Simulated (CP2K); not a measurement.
# Core excitations of trifluoromethyloxirane

Where do the core excitations of trifluoromethyloxirane lie (C K edge), and which settings decide that?

Program: CP2K 2026.2. Level of theory: linear-response TDDFT with core-valence separation, all-electron GAPW. Results are calculated unless marked as measured.

Most raw output is cut from this account.

## 1. The structure

Bond lengths: F1–C2 1.353 Å, C2–F3 1.355 Å, C2–F4 1.352 Å, C2–C5 1.482 Å, C5–C6 1.507 Å, C5–O7 1.436 Å, C6–O7 1.437 Å, C5–H8 1.080 Å, C6–H9 1.084 Å, C6–H10 1.083 Å. Angles: F1–C2–F3 107.5°, F1–C2–F4 108.1°, F1–C2–C5 112.5°, F3–C2–F4 107.6°, F3–C2–C5 109.9°, F4–C2–C5 111.0°, C2–C5–C6 121.6°, C2–C5–O7 116.9°, C2–C5–H8 112.2°, C6–C5–O7 58.4°, C6–C5–H8 119.5°, O7–C5–H8 118.1°, C5–C6–O7 58.4°, C5–C6–H9 119.1°.

## 2. Relaxing the start structure

The start structure is a rough guess, built from the bonding pattern.

Input file run.inp:

```
&GLOBAL
  PROJECT mol
  RUN_TYPE GEO_OPT
  PRINT_LEVEL LOW
  PREFERRED_DIAG_LIBRARY SCALAPACK
&END GLOBAL
&MOTION
  &GEO_OPT
    OPTIMIZER BFGS
    MAX_ITER 60
    MAX_FORCE 6.0E-4
    MAX_DR 6.0E-3
    RMS_DR 3.0E-3
  &END GEO_OPT
&END MOTION
&FORCE_EVAL
  &DFT
    BASIS_SET_FILE_NAME BASIS_MOLOPT_UZH
    POTENTIAL_FILE_NAME POTENTIAL_UZH
    CHARGE 0
    &MGRID
      CUTOFF 320
      REL_CUTOFF 40
    &END MGRID
    &SCF
      EPS_SCF 1.0E-6
      MAX_SCF 60
    &END SCF
    &XC
      &XC_FUNCTIONAL PBE
      &END XC_FUNCTIONAL
    &END XC
  &END DFT
  &SUBSYS
    &CELL
      ABC 12 12 12
      PERIODIC XYZ
    &END CELL
    &TOPOLOGY
      &CENTER_COORDINATES
      &END CENTER_COORDINATES
    &END TOPOLOGY
    &COORD
      F     1.153500    0.759600    1.258500
      C     1.190400    0.226100    0.015800
      F     1.473700    1.228600   -0.849900
      F     2.213700   -0.656700   -0.033300
      C    -0.087400   -0.421400   -0.362700
      C    -1.405800    0.043200    0.199500
      O    -0.770300   -1.158900    0.663200
      H    -0.052600   -0.844800   -1.355100
      H    -1.421600    0.890400    0.874800
      H    -2.293500   -0.066200   -0.410800
    &END COORD
    &KIND F
      BASIS_SET TZV2P-MOLOPT-PBE-GTH-q7
      POTENTIAL GTH-PBE-q7
    &END KIND
    &KIND C
      BASIS_SET TZV2P-MOLOPT-PBE-GTH-q4
      POTENTIAL GTH-PBE-q4
    &END KIND
    &KIND O
      BASIS_SET TZV2P-MOLOPT-PBE-GTH-q6
      POTENTIAL GTH-PBE-q6
    &END KIND
    &KIND H
      BASIS_SET TZV2P-MOLOPT-PBE-GTH-q1
      POTENTIAL GTH-PBE-q1
    &END KIND
  &END SUBSYS
&END FORCE_EVAL
```

On the command line:

```console
OMP_NUM_THREADS=2 cp2k.psmp -i run.inp -o run.out
```

Elapsed: 5.5 min, on 2 threads of Arm Neoverse V1, shared host; peak memory 1 GiB.

The optimisation converged. Bond lengths (Å): F1–C2 1.356, C2–F3 1.371, C2–F4 1.362, C2–C5 1.515, C5–C6 1.472, C5–O7 1.435, C6–O7 1.451, C–H 1.092 to 1.094.

## 3. C K edge, PBEh(45%), aug-cc-pVDZ

One atom of each bonding pattern is excited: C2 (bonded to C and 3 F), C5 (bonded to 2 C, O and H) and C6 (bonded to C, O and 2 H).

Input file run.inp:

```
&GLOBAL
  PROJECT mol
  RUN_TYPE ENERGY
  PRINT_LEVEL LOW
  PREFERRED_DIAG_LIBRARY SCALAPACK
&END GLOBAL
&FORCE_EVAL
  &DFT
    BASIS_SET_FILE_NAME EMSL_BASIS_SETS
    POTENTIAL_FILE_NAME POTENTIAL
    AUTO_BASIS RI_XAS MEDIUM
    CHARGE 0
    &MGRID
      CUTOFF 300
      REL_CUTOFF 50
      NGRIDS 5
    &END MGRID
    &QS
      METHOD GAPW
    &END QS
    &POISSON
      PERIODIC NONE
      PSOLVER WAVELET
    &END POISSON
    &SCF
      SCF_GUESS ATOMIC
      EPS_SCF 1.0E-07
      MAX_SCF 60
    &END SCF
    &XC
      &XC_FUNCTIONAL
        &HYB_GGA_XC_PBEH
          _BETA 0.45
        &END HYB_GGA_XC_PBEH
      &END XC_FUNCTIONAL
      &HF
        FRACTION 0.45
        &MEMORY
          MAX_MEMORY 4800
        &END MEMORY
      &END HF
    &END XC
    &XAS_TDP
      &DONOR_STATES
        DEFINE_EXCITED BY_INDEX
        ATOM_LIST 2 5 6
        STATE_TYPES 1s 1s 1s
        N_SEARCH 7
        LOCALIZE
      &END DONOR_STATES
      TAMM_DANCOFF T
      N_EXCITED 30
      GRID C 150 200
      &KERNEL
        RI_REGION 3
        &XC_FUNCTIONAL
          &HYB_GGA_XC_PBEH
            _BETA 0.45
          &END HYB_GGA_XC_PBEH
        &END XC_FUNCTIONAL
        &EXACT_EXCHANGE
          FRACTION 0.45
        &END EXACT_EXCHANGE
      &END KERNEL
    &END XAS_TDP
    &LOCALIZE
    &END LOCALIZE
  &END DFT
  &SUBSYS
    &CELL
      ABC 13 13 13
      PERIODIC NONE
    &END CELL
    &TOPOLOGY
      &CENTER_COORDINATES
      &END CENTER_COORDINATES
    &END TOPOLOGY
    &COORD
      F     1.156654    0.781291    1.265224
      C     1.191272    0.235221    0.024233
      F     1.512712    1.222634   -0.871372
      F     2.226785   -0.649596    0.016078
      C    -0.118250   -0.415162   -0.373398
      C    -1.396920    0.060458    0.179155
      O    -0.794059   -1.177079    0.638106
      H    -0.081192   -0.866912   -1.369038
      H    -1.395461    0.869396    0.912352
      H    -2.301541   -0.060250   -0.421341
    &END COORD
    &KIND F
      BASIS_SET aug-cc-pVDZ
      POTENTIAL ALL
    &END KIND
    &KIND C
      BASIS_SET aug-cc-pVDZ
      POTENTIAL ALL
    &END KIND
    &KIND O
      BASIS_SET aug-cc-pVDZ
      POTENTIAL ALL
    &END KIND
    &KIND H
      BASIS_SET aug-cc-pVDZ
      POTENTIAL ALL
    &END KIND
  &END SUBSYS
&END FORCE_EVAL
```

It took 79 s on 2 threads; peak memory 1.9 GiB.

188 basis functions. The leading line of an atom is its first one with 35 % of the strongest within 2.5 eV of its lowest line over the strength cut. The first lines with a strength over 0.0015, states within 0.01 eV together:

| atom | energy (eV) | states | strength, one atom |
| --- | --- | --- | --- |
| C2 (bonded to C and 3 F) | 289.73 | 1 | 0.0751 |
|  | 290.08 | 1 | 0.0826 |
|  | 291.77 | 1 | 0.0190 |
|  | 292.31 | 1 | 0.0247 |
|  | 292.81 | 1 | 0.0050 |
|  | 293.09 | 1 | 0.0311 |
|  | 293.61 | 1 | 0.0096 |
| C5 (bonded to 2 C, O and H) | 285.04 | 1 | 0.0462 |
|  | 286.32 | 1 | 0.0192 |
|  | 286.71 | 1 | 0.0123 |
|  | 287.42 | 1 | 0.0049 |
|  | 287.95 | 1 | 0.0020 |
|  | 288.37 | 1 | 0.0019 |
|  | 288.82 | 1 | 0.0150 |
| C6 (bonded to C, O and 2 H) | 284.60 | 1 | 0.0512 |
|  | 285.95 | 1 | 0.0081 |
|  | 286.27 | 1 | 0.0161 |
|  | 286.53 | 1 | 0.0219 |
|  | 287.32 | 1 | 0.0050 |
|  | 288.14 | 1 | 0.0018 |
|  | 288.45 | 1 | 0.0085 |

On this uncorrected scale the thresholds (GW2X ionisation energy less its shift, from the run below) lie at C2 293.4, C5 288.7 and C6 288.3 eV; lines above them are discretised continuum.

Broadened with Gaussians of full width 0.5 eV, alike atoms added (oscillator strength per eV; rows of zeros left out):

| E (eV) | sum | C2 | C5 | C6 |
| --- | --- | --- | --- | --- |
| 284.00 | 0.002 | 0.000 | 0.000 | 0.002 |
| 284.25 | 0.024 | 0.000 | 0.000 | 0.024 |
| 284.50 | 0.089 | 0.000 | 0.003 | 0.085 |
| 284.75 | 0.109 | 0.000 | 0.033 | 0.076 |
| 285.00 | 0.102 | 0.000 | 0.085 | 0.017 |
| 285.25 | 0.055 | 0.000 | 0.054 | 0.001 |
| 285.50 | 0.010 | 0.000 | 0.009 | 0.002 |
| 285.75 | 0.012 | 0.000 | 0.001 | 0.011 |
| 286.00 | 0.041 | 0.000 | 0.011 | 0.030 |
| 286.25 | 0.089 | 0.000 | 0.036 | 0.053 |
| 286.50 | 0.098 | 0.000 | 0.040 | 0.058 |
| 286.75 | 0.055 | 0.000 | 0.028 | 0.027 |
| 287.00 | 0.018 | 0.000 | 0.011 | 0.007 |
| 287.25 | 0.017 | 0.000 | 0.008 | 0.009 |
| 287.50 | 0.016 | 0.000 | 0.009 | 0.007 |
| 287.75 | 0.007 | 0.000 | 0.005 | 0.002 |
| 288.00 | 0.009 | 0.000 | 0.005 | 0.005 |
| 288.25 | 0.023 | 0.000 | 0.005 | 0.017 |
| 288.50 | 0.052 | 0.000 | 0.012 | 0.039 |
| 288.75 | 0.078 | 0.000 | 0.031 | 0.046 |
| 289.00 | 0.074 | 0.000 | 0.036 | 0.038 |
| 289.25 | 0.068 | 0.011 | 0.028 | 0.029 |
| 289.50 | 0.123 | 0.082 | 0.025 | 0.015 |
| 289.75 | 0.217 | 0.188 | 0.019 | 0.010 |
| 290.00 | 0.235 | 0.208 | 0.016 | 0.010 |
| 290.25 | 0.145 | 0.118 | 0.016 | 0.011 |
| 290.50 | 0.043 | 0.022 | 0.014 | 0.008 |
| 290.75 | 0.028 | 0.001 | 0.023 | 0.004 |
| 291.00 | 0.037 | 0.000 | 0.031 | 0.005 |
| 291.25 | 0.023 | 0.002 | 0.016 | 0.005 |
| 291.50 | 0.031 | 0.016 | 0.009 | 0.006 |
| 291.75 | 0.064 | 0.037 | 0.020 | 0.007 |
| 292.00 | 0.072 | 0.036 | 0.030 | 0.006 |
| 292.25 | 0.077 | 0.049 | 0.024 | 0.004 |
| 292.50 | 0.058 | 0.038 | 0.015 | 0.005 |
| 292.75 | 0.053 | 0.032 | 0.012 | 0.009 |
| 293.00 | 0.084 | 0.061 | 0.013 | 0.011 |
| 293.25 | 0.078 | 0.051 | 0.010 | 0.017 |
| 293.50 | 0.056 | 0.034 | 0.005 | 0.016 |
| 293.75 | 0.052 | 0.030 | 0.007 | 0.014 |
| 294.00 | 0.040 | 0.013 | 0.017 | 0.009 |
| 294.25 | 0.033 | 0.008 | 0.022 | 0.004 |
| 294.50 | 0.037 | 0.015 | 0.018 | 0.005 |

## 4. GW2X correction, C K edge

Changed: GW2X switched on. The orbitals of the earlier run with this functional and basis are copied in, so most of the SCF is skipped.

Edit run.inp of step 3 so:

```diff
@@ -25,3 +25,3 @@
     &SCF
-      SCF_GUESS ATOMIC
+      SCF_GUESS RESTART
       EPS_SCF 1.0E-07
@@ -64,2 +64,4 @@
       &END KERNEL
+      &GW2X
+      &END GW2X
     &END XAS_TDP
```

It took 35 s on 2 threads; peak memory 2.1 GiB; 62 s of CPU time.

The closing ENERGY line (-488.528 Ha) differs from the SCF total energy (-490.421 Ha); it is printed after the GW2X step and isn't used here.

Against PBEh(45%) in aug-cc-pVDZ, the leading lines move by +6.98 eV (C2, to 296.71), +6.24 eV (C5, to 291.28) and +6.41 eV (C6, to 291.01).

| atom | GW2X shift (eV) | core ionisation energy (eV) | leading line (eV) | term value (eV) |
| --- | --- | --- | --- | --- |
| C2 | 6.98 | 300.41 | 296.71 | 3.70 |
| C5 | 6.24 | 294.93 | 291.28 | 3.65 |
| C6 | 6.41 | 294.68 | 291.01 | 3.67 |

## 5. Another functional, C K edge

Changed: functional from PBEh(45%) to PBE.

Edit run.inp of step 3 so:

```diff
@@ -31,12 +31,5 @@
       &XC_FUNCTIONAL
-        &HYB_GGA_XC_PBEH
-          _BETA 0.45
-        &END HYB_GGA_XC_PBEH
+        &PBE
+        &END PBE
       &END XC_FUNCTIONAL
-      &HF
-        FRACTION 0.45
-        &MEMORY
-          MAX_MEMORY 4800
-        &END MEMORY
-      &END HF
     &END XC
@@ -56,9 +49,5 @@
         &XC_FUNCTIONAL
-          &HYB_GGA_XC_PBEH
-            _BETA 0.45
-          &END HYB_GGA_XC_PBEH
+          &PBE
+          &END PBE
         &END XC_FUNCTIONAL
-        &EXACT_EXCHANGE
-          FRACTION 0.45
-        &END EXACT_EXCHANGE
       &END KERNEL
```

Elapsed: 54 s, on 2 threads; peak memory 1.2 GiB.

Against PBEh(45%) in aug-cc-pVDZ, the leading lines move by -13.81 eV (C2, to 275.92) and -13.40 eV (C5, to 271.64); the strength of C2's goes from 0.0751 to 0.0042, so the two may not be the same state. For C6 the rule picks another line of the list in the two runs, so no shift is given. The next line of C2 over the strength cut lies 0.19 eV higher, against 0.35.

## 6. Another basis, C K edge

Changed: basis from aug-cc-pVDZ to pc-1.

Edit run.inp of step 3 so:

```diff
@@ -90,3 +90,3 @@
     &KIND F
-      BASIS_SET aug-cc-pVDZ
+      BASIS_SET pc-1
       POTENTIAL ALL
@@ -94,3 +94,3 @@
     &KIND C
-      BASIS_SET aug-cc-pVDZ
+      BASIS_SET pc-1
       POTENTIAL ALL
@@ -98,3 +98,3 @@
     &KIND O
-      BASIS_SET aug-cc-pVDZ
+      BASIS_SET pc-1
       POTENTIAL ALL
@@ -102,3 +102,3 @@
     &KIND H
-      BASIS_SET aug-cc-pVDZ
+      BASIS_SET pc-1
       POTENTIAL ALL
```

Elapsed: 42 s, on 2 threads; peak memory 1.3 GiB; 68 s of CPU time.

Against PBEh(45%) in aug-cc-pVDZ, the leading lines move by -0.21 eV (C2, to 289.52), -0.32 eV (C5, to 284.72) and -0.22 eV (C6, to 284.38); the strength of C2's goes from 0.0751 to 0.0829.

| atom | energy (eV) | states | strength, one atom |
| --- | --- | --- | --- |
| C2 (bonded to C and 3 F) | 289.52 | 1 | 0.0829 |
|  | 289.87 | 1 | 0.0923 |
|  | 292.17 | 1 | 0.0727 |
|  | 293.14 | 1 | 0.0073 |
| C5 (bonded to 2 C, O and H) | 284.72 | 1 | 0.0505 |
|  | 286.37 | 1 | 0.0291 |
|  | 286.88 | 1 | 0.0190 |
|  | 288.17 | 1 | 0.0104 |
| C6 (bonded to C, O and 2 H) | 284.38 | 1 | 0.0576 |
|  | 286.26 | 1 | 0.0256 |
|  | 286.39 | 1 | 0.0131 |
|  | 286.81 | 1 | 0.0313 |

## 7. Full TDDFT, C K edge

Changed: the Tamm–Dancoff approximation dropped. The orbitals of the earlier run with this functional and basis are copied in, so most of the SCF is skipped.

Edit run.inp of step 3 so:

```diff
@@ -25,3 +25,3 @@
     &SCF
-      SCF_GUESS ATOMIC
+      SCF_GUESS RESTART
       EPS_SCF 1.0E-07
@@ -50,3 +50,3 @@
       &END DONOR_STATES
-      TAMM_DANCOFF T
+      TAMM_DANCOFF F
       N_EXCITED 30
```

It took 32 s on 2 threads; peak memory 1.9 GiB; 57 s of CPU time.

Against PBEh(45%) in aug-cc-pVDZ, the leading lines stay where they were.

## 8. Another input, C K edge

In this try the input is made faulty on purpose, to show what that does.

Edit run.inp of step 3 so:

```diff
@@ -27,3 +27,3 @@
       EPS_SCF 1.0E-07
-      MAX_SCF 60
+      MAX_SCF 3
     &END SCF
```

It took 25 s on 2 threads; peak memory 1.7 GiB.

The run stopped without converging, so none of its numbers is a property of the system.

The fault put into the input: the SCF is cut at three steps.

## 9. The C K edge level by level

| level | exact exchange (%) | C2 (eV) | C5 (eV) | C6 (eV) |
| --- | --- | --- | --- | --- |
| PBE | 0 | 275.92 | 271.64 | 271.50* |
| PBEh(45%) | 45 | 289.73 | 285.04 | 284.60 |
| PBEh(45%) + GW2X | 45 | 296.71 | 291.28 | 291.01 |

Leading lines; a star marks one with a weaker line over the strength cut below it.

## 10. Results

```yaml
c_1s_ionisation_energy_pbeh_45_gw2x: C2 300.41, C5 294.93 and C6 294.68 eV
c_k_edge_leading_lines_pbeh_45_gw2x: C2 296.71 eV, C5 291.28 eV and C6 291.01 eV
```

At the C K edge the leading line of C2 moves from 275.9 eV (PBE) to 289.7 eV (PBEh(45%)); with GW2X it lies at 296.7 eV (PBEh(45%)). At PBEh(45%) + GW2X the leading lines run from C6 (bonded to C, O and 2 H) to C2 (bonded to C and 3 F) over 5.70 eV. Lines are vertical, at one geometry, with no vibrational structure. GW2X ionisation energies and lines can be off by 1 to 2 eV either way, and a good line position may hide errors that cancel. These values hold no scalar relativity, about 0.1 eV for C 1s. Rydberg lines, and the discretised continuum above threshold, depend on the basis and the box.

[Logs are printed without paths, hosts, clocks, repeated set-up lines and the standing remarks that a program may print on its own settings, such as how far it seeks lower states.]

[Hosts, paths, dates, database ids (printed as entryN), source tags and the programs' standing remarks are cut or masked in the printed files.]
